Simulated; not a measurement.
# Calculated records

```
Lattice dynamics of AlSi2 (built on the sites of a database entry of ScSi2)
1.0
     4.46368    0.00000    0.00000
    -2.23184    3.86566    0.00000
     0.00000    0.00000    2.67898
Al Si
1 2
Direct
  0.00000 0.00000 0.00000
  0.33333 0.66667 0.50000
  0.66667 0.33333 0.50000
# method: DFT RPBE, scalar-relativistic, plane waves, PAW
# program: unnamed code
# settings of one run: cutoff 420 eV, 12×12×12 k-mesh, 2×2×4 q-mesh, Methfessel-Paxton occupations, smearing width 0.15 eV
# cost: 2 runs, 1.7 min in all on 4 threads of Arm Neoverse V1, shared host (the runs of this entry)
# notes: The structure was built from a prototype and need not be the compound’s stable phase. The program’s warnings: vibrations at or below zero. With no gap, or one that is small against the smearing, the frequencies hang on the k mesh and the smearing, most of all near Kohn anomalies. The phonon runs are without spin polarisation, although the cell has an odd electron count. The starting cell was built on a prototype and not taken from a measurement, so the phase need not exist. The q mesh stands for a supercell only 8.9 Å across, so branches between the solved wavevectors are rough. These are harmonic frequencies at zero temperature: [rest of the remark cut]
# space group (within 0.01 Å): P6/mmm
# volume per atom: 15.4 Å³
# electronic character: no gap on this mesh
# highest optical mode at the zone centre (no LO-TO term): 280 cm⁻¹
# lowest optical zone-centre mode: 46.8 cm⁻¹
# lowest mode on the q mesh (acoustic modes at Γ apart): -142 cm⁻¹
# highest frequency on the path or at a solved wavevector: 374 cm⁻¹
# imaginary modes on the 2×2×4 q mesh: yes
```

[Logs are printed without paths, hosts, clocks, repeated set-up lines and the standing remarks that a program may print on its own settings, such as how far it seeks lower states.]

[Hosts, paths, dates, database ids (printed as entryN), source tags and the programs' standing remarks are cut or masked in the printed files.]
